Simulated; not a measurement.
Records of electronic-structure calculations.

## V2N(OH)2 MXene bilayer (AA) in a perpendicular field

The cell holds 14 atoms: 4 H, 4 O, 4 V and 2 N. Its edges and angles: a = 3.035 Å, b = 3.035 Å, c = 31.326 Å, α = 90.0°, β = 90.0°, γ = 120.0°. Regions: layer 1: V2N(OH)2 MXene, 7 atoms (2 H, 2 O, 2 V and 1 N); layer 2: V2N(OH)2 MXene, 7 atoms (2 H, 2 O, 2 V and 1 N). Vacuum lies along c.

| Quantity | Value |
| --- | --- |
| method | plane-wave DFT, PBE-D3(BJ), built-in PAW (and 2 further levels or steps) |
| program | unnamed code |
| settings of one run | cutoff 420 eV, 18×18×1 k-mesh, Fermi-Dirac occupations, smearing width 0.05 eV, collinear spin, 2 layers, stack V2N(OH)2 MXene bilayer (AA), PAW set soft 2, starting moments on O and V, summing to 8.67362e-18 μB |
| cost | 11 runs, 36 min in all on 4 threads of Intel Xeon Platinum 8375C at 2.90GHz (Ice Lake), shared host (the runs of this entry) |
| notes | The run is spin-polarised, with a total moment of 0.00 μB a cell (absolute 4.31). The program’s warnings: xc potential rough in thin density. There is no gap over 0.03 eV, with or without the field. The MXene’s terminations sit over the metal atoms of its far layer; the site over carbon or nitrogen, which some compounds prefer, was not run. |
| gap without field | none |
| work function, upper face | 2.03 eV |
| equivalent conductor thickness, atoms held | 20.2 Å |
| equivalent conductor thickness, atoms relaxed | 20.4 Å |

The induced dipole equals that of a perfect conductor 20.17 Å thick, while the outer atoms lie 13.33 Å apart. Letting the atoms follow the field adds 0.22 Å to the equivalent conductor thickness: the ionic part of the response.

[Hosts, paths, dates, database ids (printed as entryN), source tags and the programs' standing remarks are cut or masked in the printed files.]

[Maps of the electrostatic potential energy from the program leave out the sawtooth potential of an applied field or a dipole correction, so their vacuum need not be flat; planar profiles and work functions include it.]
